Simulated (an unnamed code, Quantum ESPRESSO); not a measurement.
# vacuum gap of 3.5 Å between two Rh(100) faces: ballistic transmission, part 3 of 4

Wanted: the transmission near the Fermi level and the conductance of this junction: vacuum gap of 3.5 Å between two Rh(100) faces.

Quantum ESPRESSO 7.5; plane-wave DFT, PBE, GBRV ultrasoft pseudopotentials; cross-check by the unnamed code with PAW datasets.

So far. Step 2 (Ground state): The run needed 12 iterations to bring the estimated error under 1e-07 Ry; the largest force on any atom, held or free, is 0.56 eV/Å.

## Step 4: The open system, with nz1 = 3

Level of this step: transmission by pwcond, lead and junction from one cell; plane-wave DFT, PBE, GBRV ultrasoft pseudopotentials (Quantum ESPRESSO).

How much does a setting matter? One run is repeated with a change.

Contents of cond.w.in:

```
&inputcond
  outdir = './out'
  prefixt = 'scf'
  tran_file = 'cond.w.dat'
  bdl = 2.8284271247
  bds = 11.8989639811
  ikind = 1
  ewind = 4.0
  epsproj = 1e-05
  nz1 = 3
  energy0 = 0.4
  denergy = -0.4
/
21
  0.00000000 0.00000000 0.01000000
  0.00000000 0.10000000 0.04000000
  0.00000000 0.20000000 0.04000000
  0.00000000 0.30000000 0.04000000
  0.00000000 0.40000000 0.04000000
  0.00000000 0.50000000 0.02000000
  0.10000000 0.10000000 0.04000000
  0.10000000 0.20000000 0.08000000
  0.10000000 0.30000000 0.08000000
  0.10000000 0.40000000 0.08000000
  0.10000000 0.50000000 0.04000000
  0.20000000 0.20000000 0.04000000
  0.20000000 0.30000000 0.08000000
  0.20000000 0.40000000 0.08000000
  0.20000000 0.50000000 0.04000000
  0.30000000 0.30000000 0.04000000
  0.30000000 0.40000000 0.08000000
  0.30000000 0.50000000 0.04000000
  0.40000000 0.40000000 0.04000000
  0.40000000 0.50000000 0.04000000
  0.50000000 0.50000000 0.01000000
3
```

Launch:

```sh
OMP_NUM_THREADS=1 mpirun -n 4 pwcond.x -in cond.w.in > cond.w.out
```

Log:

```text
[banner, memory and clock lines left out]
Program PWCOND v.7.5 starts
[citation notice left out]

[...]
./out/scf.save/

[...]
negative rho (up, down):  9.348E-01 0.000E+00
     Reading collected, re-writing distributed wavefunctions

===== INPUT FILE containing all the regions =====

     GEOMETRY:

     lattice parameter (alat)  =       5.1178  a.u.
     the volume                =    1594.9867 (a.u.)^3
     the cross section         =      26.1918 (a.u.)^2
     l of the unit cell        =      11.8990 (alat)
     number of atoms/cell      =           16
     number of atomic types    =            1

     crystal axes: (cart. coord. in units of alat)
               a(1) = (  1.0000  0.0000  0.0000 )
               a(2) = (  0.0000  1.0000  0.0000 )
               a(3) = (  0.0000  0.0000 11.8990 )

   Cartesian axes

     site n.     atom                  positions (alat units)
          1        Rh     tau(  1)=(  0.0000  0.0000 11.8990  )
          2        Rh     tau(  2)=(  0.5000  0.5000  0.7071  )
          3        Rh     tau(  3)=(  0.0000  0.0000  1.4142  )
          4        Rh     tau(  4)=(  0.5000  0.5000  2.1213  )
          5        Rh     tau(  5)=(  0.0000  0.0000  2.8284  )
          6        Rh     tau(  6)=(  0.5000  0.5000  3.5355  )
          7        Rh     tau(  7)=(  0.0000  0.0000  4.2426  )
          8        Rh     tau(  8)=(  0.5000  0.5000  4.9497  )
          9        Rh     tau(  9)=(  0.0000  0.0000  6.2421  )
         10        Rh     tau( 10)=(  0.5000  0.5000  6.9492  )
         11        Rh     tau( 11)=(  0.0000  0.0000  7.6563  )
         12        Rh     tau( 12)=(  0.5000  0.5000  8.3634  )
         13        Rh     tau( 13)=(  0.0000  0.0000  9.0705  )
         14        Rh     tau( 14)=(  0.5000  0.5000  9.7776  )
         15        Rh     tau( 15)=(  0.0000  0.0000 10.4848  )
         16        Rh     tau( 16)=(  0.5000  0.5000 11.1919  )

     nr1s                      =           24
     nr2s                      =           24
     nr3s                      =          250
     nr1sx                     =           24
     nr2sx                     =           24
     nr3sx                     =          250
     nr1                       =           24
     nr2                       =           24
     nr3                       =          288
     nr1x                      =           24
     nr2x                      =           24
     nr3x                      =          288

 _______________________________
  Radii of nonlocal spheres:

     type       ibeta     ang. mom.          radius (alat units)
       Rh         1         0                    0.4936
       Rh         2         0                    0.4936
       Rh         3         1                    0.4936
       Rh         4         1                    0.4936
       Rh         5         2                    0.4936
       Rh         6         2                    0.4936
       Rh         7         2                    0.4936
----- General information -----

--- T calc. with identical leads (ikind=1) ---

     nrx                       =           24
     nry                       =           24
     nz1                       =            3

     energy0               =         4.0E-01
     denergy               =        -4.0E-01
     nenergy               =          3
     ecut2d                =         4.0E+01
     ewind                 =         4.0E+00
     epsproj               =         1.0E-05

     number of k_|| points=   21
                       cryst. coord.
        k(    1) = (   0.0000000   0.0000000), wk =   0.0100000
        k(    2) = (   0.0000000   0.1000000), wk =   0.0400000
[...]
k(   21) = (   0.5000000   0.5000000), wk =   0.0100000
----- Information about left/right lead -----

     nocros                   =           23
     noins                    =           69
     norb                     =          115
     norbf                    =          299
     nrz                      =           59

      iorb      type   ibeta   ang. mom.   m       position (alat)
        1        1       1        0        1   taunew(   1)=(  0.0000  0.0000  0.0000)
        2        1       2        0        1   taunew(   2)=(  0.0000  0.0000  0.0000)
[...]
115        1       7        2        5   taunew( 115)=(  0.0000  0.0000  2.8284)
----- Information about scattering region -----

     noins                    =          253
     norb                     =          299
     norbf                    =          299
     nrz                      =          191

      iorb      type   ibeta   ang. mom.   m       position (alat)
        1        1       1        0        1   taunew(   1)=(  0.0000  0.0000  0.0000)
        2        1       2        0        1   taunew(   2)=(  0.0000  0.0000  0.0000)
[...]
299        1       7        2        5   taunew( 299)=(  0.0000  0.0000  9.0705)
 ngper, shell number =           89          15
 ngper, n2d =           89          55
---  E-Ef =    0.4000000  k =    0.0000000   0.0000000
---  ie =          1  ik =          1
 Nchannels of the left tip =            4
 Right moving states:
   k1(2pi/a)   k2(2pi/a)   E-Ef (eV)
  -0.4200595  -0.0000019   0.4000000
  -0.4200595  -0.0000019   0.4000000
   0.4402283   0.0000000   0.4000000
   0.4454089   0.0000042   0.4000000
 Left moving states:
   k1(2pi/a)   k2(2pi/a)   E-Ef (eV)
   0.4200595  -0.0000019   0.4000000
   0.4200595  -0.0000019   0.4000000
  -0.4402283   0.0000000   0.4000000
  -0.4454089   0.0000042   0.4000000

 to transmit
 Band j to band i transmissions and reflections:
    j         i     |T_ij|^2    |R_ij|^2

    1 -->     1     0.01966     0.00007
    1 -->     2     0.00000     0.98027
    1 -->     3     0.00000     0.00000
    1 -->     4     0.00000     0.00000
   Total T_j, R_j =    0.01966  0.98034

    2 -->     1     0.00000     0.98027
    2 -->     2     0.01966     0.00007
    2 -->     3     0.00000     0.00000
    2 -->     4     0.00000     0.00000
   Total T_j, R_j =    0.01966  0.98034

    3 -->     1     0.00000     0.00000
    3 -->     2     0.00000     0.00000
    3 -->     3     0.00009     0.99991
    3 -->     4     0.00000     0.00000
   Total T_j, R_j =    0.00009  0.99991

    4 -->     1     0.00000     0.00000
    4 -->     2     0.00000     0.00000
    4 -->     3     0.00000     0.00000
    4 -->     4     0.99606     0.00394
   Total T_j, R_j =    0.99606  0.00394

E-Ef(ev), T(x2 spins) =    0.4000000   2.0709466
---  E-Ef =    0.0000000  k =    0.0000000   0.0000000
---  ie =          2  ik =          1
 Nchannels of the left tip =            3
 Right moving states:
   k1(2pi/a)   k2(2pi/a)   E-Ef (eV)
   0.3872825   0.0000044   0.0000000
   0.4387739  -0.0000020   0.0000000
   0.4387739  -0.0000020   0.0000000
 Left moving states:
   k1(2pi/a)   k2(2pi/a)   E-Ef (eV)
  -0.3872825   0.0000044   0.0000000
  -0.4387739  -0.0000020   0.0000000
  -0.4387739  -0.0000020   0.0000000

 to transmit
 Band j to band i transmissions and reflections:
    j         i     |T_ij|^2    |R_ij|^2

    1 -->     1     0.99992     0.00008
    1 -->     2     0.00000     0.00000
    1 -->     3     0.00000     0.00000
   Total T_j, R_j =    0.99992  0.00008

    2 -->     1     0.00000     0.00000
    2 -->     2     0.01323     0.00006
    2 -->     3     0.00000     0.98671
   Total T_j, R_j =    0.01323  0.98677

    3 -->     1     0.00000     0.00000
    3 -->     2     0.00000     0.98671
    3 -->     3     0.01323     0.00006
   Total T_j, R_j =    0.01323  0.98677

E-Ef(ev), T(x2 spins) =    0.0000000   2.0527577
---  E-Ef =   -0.4000000  k =    0.0000000   0.0000000
---  ie =          3  ik =          1
 Nchannels of the left tip =            4
 Right moving states:
   k1(2pi/a)   k2(2pi/a)   E-Ef (eV)
  -0.2443599   0.0000000  -0.4000000
   0.3091605  -0.0000020  -0.4000000
   0.3091605  -0.0000020  -0.4000000
   0.3261991   0.0000047  -0.4000000
 Left moving states:
   k1(2pi/a)   k2(2pi/a)   E-Ef (eV)
   0.2443599   0.0000000  -0.4000000
  -0.3091605  -0.0000020  -0.4000000
  -0.3091605  -0.0000020  -0.4000000
  -0.3261991   0.0000047  -0.4000000

 to transmit
 Band j to band i transmissions and reflections:
    j         i     |T_ij|^2    |R_ij|^2

    1 -->     1     0.00001     0.99999
    1 -->     2     0.00000     0.00000
    1 -->     3     0.00000     0.00000
    1 -->     4     0.00000     0.00000
   Total T_j, R_j =    0.00001  0.99999

    2 -->     1     0.00000     0.00000
    2 -->     2     0.00784     0.00005
    2 -->     3     0.00000     0.99211
    2 -->     4     0.00000     0.00000
   Total T_j, R_j =    0.00784  0.99216

    3 -->     1     0.00000     0.00000
    3 -->     2     0.00000     0.99211
    3 -->     3     0.00784     0.00005
    3 -->     4     0.00000     0.00000
   Total T_j, R_j =    0.00784  0.99216

    4 -->     1     0.00000     0.00000
    4 -->     2     0.00000     0.00000
    4 -->     3     0.00000     0.00000
    4 -->     4     0.99959     0.00041
   Total T_j, R_j =    0.99959  0.00041

E-Ef(ev), T(x2 spins) =   -0.4000000   2.0305569
 ngper, shell number =           87          45
 ngper, n2d =           87          56
[... further energies and points left out ...]
---  E-Ef =    0.4000000  k =    0.5000000   0.5000000
---  ie =          1  ik =         21
 Nchannels of the left tip =            4
 Right moving states:
   k1(2pi/a)   k2(2pi/a)   E-Ef (eV)
  -0.1985424  -0.0000026   0.4000000
  -0.1985424  -0.0000026   0.4000000
  -0.2535822   0.0000042   0.4000000
  -0.3094965  -0.0000000   0.4000000
 Left moving states:
   k1(2pi/a)   k2(2pi/a)   E-Ef (eV)
   0.1985424  -0.0000026   0.4000000
   0.1985424  -0.0000026   0.4000000
   0.2535822   0.0000042   0.4000000
   0.3094965  -0.0000000   0.4000000

 to transmit
 Band j to band i transmissions and reflections:
    j         i     |T_ij|^2    |R_ij|^2

    1 -->     1     0.05438     0.01053
    1 -->     2     0.00000     0.93509
    1 -->     3     0.00000     0.00000
    1 -->     4     0.00000     0.00000
   Total T_j, R_j =    0.05438  0.94562

    2 -->     1     0.00000     0.93509
    2 -->     2     0.05438     0.01053
    2 -->     3     0.00000     0.00000
    2 -->     4     0.00000     0.00000
   Total T_j, R_j =    0.05438  0.94562

    3 -->     1     0.00000     0.00000
    3 -->     2     0.00000     0.00000
    3 -->     3     0.07637     0.92363
    3 -->     4     0.00000     0.00000
   Total T_j, R_j =    0.07637  0.92363

    4 -->     1     0.00000     0.00000
    4 -->     2     0.00000     0.00000
    4 -->     3     0.00000     0.00000
    4 -->     4     0.09177     0.90823
   Total T_j, R_j =    0.09177  0.90823

E-Ef(ev), T(x2 spins) =    0.4000000   0.5537948
---  E-Ef =    0.0000000  k =    0.5000000   0.5000000
---  ie =          2  ik =         21
 Nchannels of the left tip =            4
 Right moving states:
   k1(2pi/a)   k2(2pi/a)   E-Ef (eV)
  -0.2750033  -0.0000026   0.0000000
  -0.2750033  -0.0000026   0.0000000
  -0.4472323   0.0000041   0.0000000
  -0.4879882  -0.0000000   0.0000000
 Left moving states:
   k1(2pi/a)   k2(2pi/a)   E-Ef (eV)
   0.2750033  -0.0000026   0.0000000
   0.2750033  -0.0000026   0.0000000
   0.4472323   0.0000041   0.0000000
   0.4879882  -0.0000000   0.0000000

 to transmit
 Band j to band i transmissions and reflections:
    j         i     |T_ij|^2    |R_ij|^2

    1 -->     1     0.05818     0.01005
    1 -->     2     0.00000     0.93177
    1 -->     3     0.00000     0.00000
    1 -->     4     0.00000     0.00000
   Total T_j, R_j =    0.05818  0.94182

    2 -->     1     0.00000     0.93177
    2 -->     2     0.05818     0.01005
    2 -->     3     0.00000     0.00000
    2 -->     4     0.00000     0.00000
   Total T_j, R_j =    0.05818  0.94182

    3 -->     1     0.00000     0.00000
    3 -->     2     0.00000     0.00000
    3 -->     3     0.07865     0.92135
    3 -->     4     0.00000     0.00000
   Total T_j, R_j =    0.07865  0.92135

    4 -->     1     0.00000     0.00000
    4 -->     2     0.00000     0.00000
    4 -->     3     0.00000     0.00000
    4 -->     4     0.07275     0.92725
   Total T_j, R_j =    0.07275  0.92725

E-Ef(ev), T(x2 spins) =    0.0000000   0.5355129
---  E-Ef =   -0.4000000  k =    0.5000000   0.5000000
---  ie =          3  ik =         21
 Nchannels of the left tip =            4
 Right moving states:
   k1(2pi/a)   k2(2pi/a)   E-Ef (eV)
  -0.3479094  -0.0000026  -0.4000000
  -0.3479094  -0.0000026  -0.4000000
   0.3581616  -0.0000000  -0.4000000
   0.3990615   0.0000040  -0.4000000
 Left moving states:
   k1(2pi/a)   k2(2pi/a)   E-Ef (eV)
   0.3479094  -0.0000026  -0.4000000
   0.3479094  -0.0000026  -0.4000000
  -0.3581616  -0.0000000  -0.4000000
  -0.3990615   0.0000040  -0.4000000

 to transmit
 Band j to band i transmissions and reflections:
    j         i     |T_ij|^2    |R_ij|^2

    1 -->     1     0.05514     0.00902
    1 -->     2     0.00000     0.93583
    1 -->     3     0.00000     0.00000
    1 -->     4     0.00000     0.00000
   Total T_j, R_j =    0.05514  0.94486

    2 -->     1     0.00000     0.93583
    2 -->     2     0.05514     0.00902
    2 -->     3     0.00000     0.00000
    2 -->     4     0.00000     0.00000
   Total T_j, R_j =    0.05514  0.94486

    3 -->     1     0.00000     0.00000
    3 -->     2     0.00000     0.00000
    3 -->     3     0.04122     0.95878
    3 -->     4     0.00000     0.00000
   Total T_j, R_j =    0.04122  0.95878

    4 -->     1     0.00000     0.00000
    4 -->     2     0.00000     0.00000
    4 -->     3     0.00000     0.00000
    4 -->     4     0.04951     0.95049
   Total T_j, R_j =    0.04951  0.95049

E-Ef(ev), T(x2 spins) =   -0.4000000   0.4020402
   T_tot     0.40000      0.10658E+01
   T_tot     0.00000      0.11269E+01
   T_tot    -0.40000      0.80041E+00

[...]
```

The changed values were drawn from a wide range, not chosen for quality; the comparison shows what they did here together.

(Continued in part 4 of 4.)

[Logs are printed without paths, hosts, clocks, repeated set-up lines and the standing remarks that a program may print on its own settings, such as how far it seeks lower states.]

[Hosts, paths, dates, database ids (printed as entryN), source tags and the programs' standing remarks are cut or masked in the printed files.]

[Maps of the electrostatic potential energy from the unnamed code leave out the sawtooth potential of an applied field or a dipole correction, so their vacuum need not be flat; planar profiles and work functions include it.]
